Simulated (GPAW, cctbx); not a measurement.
## CdCu2O2: deformation density and structure factors from DFT

Question: by how much does bonding change the X-ray structure factors of CdCu2O2, how firmly does DFT give the change, and what does a routine refinement make of it?

The cell comes from substitution in a known structure type and wasn't matched to any measured phase. All numbers below are calculated.

**1. Relax the structure**

The density hangs on the geometry, so cell and atoms are relaxed first, with the symmetry held. The cutoff is set higher than for the density because stress converges slowly with plane waves.

Settings: GPAW 26.7.0, PBE, 900 eV, 3×3×3 k-points, Fermi–Dirac width 0.05 eV, BFGS to 0.03 eV/Å.

```text
cell
1.0
     5.310000000    0.000000000    0.000000000
     0.000000000    5.310000000    0.000000000
    -2.655000000   -2.655000000    4.718500000
Cd Cu O
2 4 4
Direct
0.250000000 0.750000000 0.500000000
0.000000000 0.000000000 0.000000000
0.625000000 0.375000000 0.250000000
0.125000000 0.375000000 0.750000000
0.625000000 0.375000000 0.750000000
0.625000000 0.875000000 0.250000000
0.487000000 0.987000000 0.974000000
0.763000000 0.763000000 0.526000000
0.013000000 0.513000000 0.026000000
0.237000000 0.237000000 0.474000000
```

```console
$ OMP_NUM_THREADS=1 mpirun -n 4 gpaw python run.py > gpaw.log
```

```text
BFGS:    0      -43.076443        0.437612
BFGS:    1      -43.086954        0.337432
BFGS:    2      -43.104430        0.203235
BFGS:    3      -43.105180        0.201545
...
BFGS:   10      -43.165165        0.086367
BFGS:   11      -43.167258        0.030760
BFGS:   12      -43.167454        0.004401
cell  5.5039 5.5039 5.9727  117.44 117.44 90.00
volume 137.247 A^3, largest force 0.005 eV/A, largest stress 0.01 GPa
```

After 12 steps the volume has changed by +3.2 % and the energy by -0.091 eV; the largest stress left is 0.01 GPa. It took 4 min on 4 cores of Arm Neoverse V2 (shared host), peak memory 1.4 GiB.

Relaxed structure: I4_1/amd (no. 141, origin choice 1), a = 5.5039 Å, b = 5.5039 Å, c = 9.0612 Å, α = 90.00°, β = 90.00°, γ = 90.00°.

| atom | mult. | x | y | z |
| --- | --- | --- | --- | --- |
| Cd1 | 4 | 0 | 1/2 | 1/4 |
| Cu1 | 8 | 1/2 | 1/4 | 1/8 |
| O1 | 8 | 0 | 1/2 | 0.4859 |

**2. The all-electron density**

X-rays see the whole electron density, so the PAW density is rebuilt with its core regions. Subtracting spherical free atoms from the same code cancels the cores and leaves the deformation density Δρ, the part due to bonding.

Settings: PBE, 550 eV, 4×4×4 k-points, Fermi–Dirac width 0.05 eV; primitive cell of 10 atoms.

```console
$ OMP_NUM_THREADS=1 mpirun -n 4 gpaw python run.py > gpaw.log
```

```text
|iter:   1|       0s |  -52.841016 | +0.06 |       |
|iter:   2|       2s |  -48.157064 | -1.17 | -0.96 |
|iter:   3|       5s |  -43.069269 | -0.82 | -1.07 |
...
|iter:   9|      19s |  -42.223294c| -5.87 | -3.55 |
|iter:  10|      21s |  -42.223297c| -6.84 | -4.26c|
|iter:  11|      24s |  -42.223298c| -7.69c| -4.87c|
```

```text
gpts.py:43: UserWarning: Initial realspace grid (30,30,35) inconsistent with symmetries.
gpts.py:43: UserWarning: Initial realspace grid (30,30,35) inconsistent with symmetries.
gpts.py:43: UserWarning: Initial realspace grid (30,30,35) inconsistent with symmetries.
gpts.py:43: UserWarning: Initial realspace grid (30,30,35) inconsistent with symmetries.
gpts.py:70: UserWarning: Using symmetrized grid: (35,35,35).
gpts.py:70: UserWarning: Using symmetrized grid: (35,35,35).
gpts.py:70: UserWarning: Using symmetrized grid: (35,35,35).
gpts.py:70: UserWarning: Using symmetrized grid: (35,35,35).
grid (70, 70, 70)  electrons 244.000  moved by bonding 2.385 e
deformation density beyond 0.5 A of the nuclei: max 0.215, min -0.685 e/A^3
atom        x       y       z   Voronoi charge  moment
Cd1    0.2500  0.7500  0.5000      0.491       0.00
Cd2    0.0000  0.0000  0.0000      0.491       0.00
Cu3    0.6250  0.3750  0.2500      0.179       0.00
Cu4    0.1250  0.3750  0.7500      0.180       0.00
Cu5    0.6250  0.3750  0.7500      0.179       0.00
Cu6    0.6250  0.8750  0.2500      0.180       0.00
O 7    0.4859  0.9859  0.9719     -0.425       0.00
O 8    0.7641  0.7641  0.5281     -0.425       0.00
O 9    0.0141  0.5141  0.0281     -0.425       0.00
O 10   0.2359  0.2359  0.4719     -0.425       0.00
mean inner potential of superposed free atoms 16.913 V
total magnetic moment 0.000 muB
```

Deformation density in a plane through the shortest contact of the Cu atom at the origin, in 0.01 e/Å³ (clipped at ±99); x from -1.6 to 3.5 Å, y from 2.4 down to -2.4 Å:

```text
  2   2   1   1   1   1   1   1   0  -4 -22 -55 -14  -2   1   1
 -1   0   0   1   1   2   2   2   1  -4   .   .   .  -1   1   2
 -1  -1   0   1   1   2   2   1   1  -2   .   .  -1  -1   1   1
  0   0   0   1   1   2   1   1   0  -5 -22 -30  -9  -1   1   1
  5   4   1  -1  -1  -1  -1   0   3   7  12  12   6   1   0   0
  9  13   3 -13   5   .  -8  -6   8   7   .  16   9   3   0  -1
  .  20   3 -47   .   .   . -16  15   .   .   .   9   4  -1  -2
 -2   9   2 -12   2   .  -9  -6  10  15   .  11  12   4  -4  -5
  9   5   1  -1  -1  -1  -1   0   3   5   6   8   4  -8 -10  -6
-11  -1   1   1   1   1   1   0   0   0   0  -2  -9  -3   .   .
  0  -1   1   2   2   2   1   0   0  -1  -2  -5  -9   7   .   .
-16  -1   1   2   2   2   1   0   0   0  -2  -4  -6   4   5   .
 -9  -1   1   1   1   1   1   1   2   2   1  -1  -3  -6  -7 -10
```

Atoms in or within 0.15 Å of the plane: Cd (3.3, -1.6), Cu (0.0, 0.0), Cu (2.0, 1.9), O (1.9, 0.0) Å. Dots mark points within about 0.45 Å of a nucleus; large values next to them are atomic features.

O gains most (-0.42 e) and Cd loses most (+0.49 e), as electronegativity suggests. Such charges fall far short of formal ones, since overlapping free atoms already put density on their neighbours. Along the shortest contact from the Cu atom at the map's origin, Cu–O at 1.87 Å, Δρ is +0.04 e/Å³ at the midpoint and highest, +0.20, 1.26 Å from Cu (points within 0.5 Å of a nucleus left out): little sits at the middle, as in a polar contact, whose build-up shifts to the more electronegative atom. At the midpoints of other shortest contacts it is 0.00 (Cd–O, 2.14 Å), +0.01 (Cu–Cu, 2.75 Å) and -0.01 (Cd–Cu, 3.28 Å) e/Å³. Point values carry grid noise of about 0.01 e/Å³. The run needed 11 iterations, 36 s.

**3. From the density to structure factors**

The Fourier components of Δρ, added to those of the free atoms, give the static X-ray structure factors; the Mott–Bethe relation turns them into the Fourier components V of the potential that fast electrons feel.

```text
static structure factors of the conventional cell: F in electrons, V (Mott-Bethe) in volts
   h  k  l      d  |F| table  |F| free   |F| DFT   change   |V| free  |V| DFT  change %
   1  0  1  4.7041    21.768    22.045    21.843   -0.202     0.632    0.706     11.8
   1  1  2  2.9522   114.666   114.911   112.591   -2.320     2.050    2.387     16.5
   2  0  0  2.7520   207.581   207.145   208.981    1.836     6.178    5.946     -3.8
   1  0  3  2.6479   199.190   198.597   197.311   -1.286     4.838    4.988      3.1
   2  1  1  2.3753   203.675   202.893   202.477   -0.416     4.980    5.020      0.8
   2  0  2  2.3520   184.609   183.355   182.422   -0.933     4.494    4.580      1.9
   0  0  4  2.2653     8.209     9.031    11.860    2.829     0.944    0.702    -25.7
   2  2  0  1.9459     8.521     9.407    11.515    2.108     0.923    0.789    -14.4
   2  1  3  1.9081     8.042     8.559     8.699    0.140     0.039    0.047     21.8
   3  0  1  1.7981    16.906    17.358    18.443    1.085     0.345    0.287    -17.0
   2  0  4  1.7490   168.156   167.826   168.866    1.040     4.302    4.249     -1.2
   1  0  5  1.7213   186.545   185.787   186.224    0.437     4.221    4.199     -0.5
   3  1  2  1.6247    99.963    99.862    99.815   -0.047     1.284    1.286      0.2
   3  0  3  1.5680   162.388   161.809   161.810    0.002     3.207    3.207     -0.0
```

The largest X-ray change is +2.83 e on 004, 31.3 % of |F|. For electrons V goes as (Z − F)/g², and among components above 0.1 V the largest relative change is this: |V| of 004 moves by -25.7 % (0.94 to 0.70 V) against +31.3 % in |F|. The tabulated Hartree–Fock atoms differ from the free DFT atoms by up to 1.25 e, so the choice of reference atom matters too.

**4. Which functional?**

The same geometry is run with other functionals, to see whether the bonding signal is larger than the spread between approximations. Free atoms are LDA for LDA and PBE otherwise. Any other changed setting is in the row's label.

```
 run  ΔF 004 (e)  ΔF 112 (e)  ΔF 220 (e)  q(O) (e)  moved (e)  time
 PBE      +2.829      -2.320      +2.108    -0.425      2.385  36 s
 LDA      +2.694      -2.227      +1.991    -0.412      2.286  36 s
RPBE      +2.877      -2.362      +2.139    -0.432      2.447  37 s
```

At the base's settings ΔF(004) spans +2.694 to +2.877 e, a spread of 6 % of the PBE value; over the three listed reflections the spread is at most 7 %, so sign and size hold across the functionals. Times are from shared hosts.

**5. Refining ordinary atoms against data with bonding**

Routine crystallography fits spherical atoms. To see the bias, intensities are simulated from tabulated atoms plus the DFT change ΔF, so that bonding alone can misfit (8554 reflections of the full sphere, merged to the counts below, to 0.4 Å, 1.5 % proportional noise plus counting noise, assumed isotropic U as listed, Δρ smeared by the mean U) and refined with cctbx over different ranges.

```csv
range,data,R1,GooF,U Cd1 (true 0.0082),U Cu1 (true 0.0098),U O1 (true 0.0143),largest shift (Å),"Δρ max, min (e/Å³)"
all data,630,0.0052,1.10,0.0082,0.0098,0.0143,0.0012,"0.36, -0.51"
"low resolution, d > 0.84",77,0.0051,1.75,0.0081,0.0098,0.0143,0.0005,"0.20, -0.14"
"high order, d < 0.75",525,0.0055,0.98,0.0082,0.0098,0.0143,0.0010,"0.27, -0.31"
"occupancies free, d > 0.7",126,0.0038,1.27,0.0083,0.0097,0.0159,0.0018,"0.14, -0.17"
```

With all data GooF is 1.10, diluted by the many high-angle data; the misfit shows at low resolution; the top residual peak lies 0.62 Å from O and 1.52 Å from Cu. No U is off by more than 3 s.u. at low resolution. With Cd1 held at 1 and the scale free, the other occupancies refine to Cu1 0.995(0.001) and O1 1.035(0.006), on sites that are all full: they absorb part of the misfit, and only ratios to the fixed site mean anything.

**6. Answer**

Bonding moves 2.38 e in the primitive cell of CdCu2O2 and changes the structure factors of the conventional cell in the table above by at most 2.83 e (004, 31.3 %). The shortest bond, Cu–O, has Δρ = +0.04 e/Å³ at its midpoint, low for a shared bond; with the charge transfer this is a polar contact. At the base's settings ΔF(004) spans +2.694 to +2.877 e, a spread of 6 % of the PBE value; over the three listed reflections the spread is at most 7 %, so sign and size hold across the functionals. With all data GooF is 1.10, diluted by the many high-angle data. Limits: static density, frozen cores, no spin–orbit coupling; no Hubbard U on Cu.

[Outputs are excerpts: Python notices, other lines and further rows are left out; steps that failed or that the build refused (PBEsol, TPSS) are not shown.]

[Logs are printed without paths, hosts, clocks, repeated set-up lines and the standing remarks that a program may print on its own settings, such as how far it seeks lower states.]
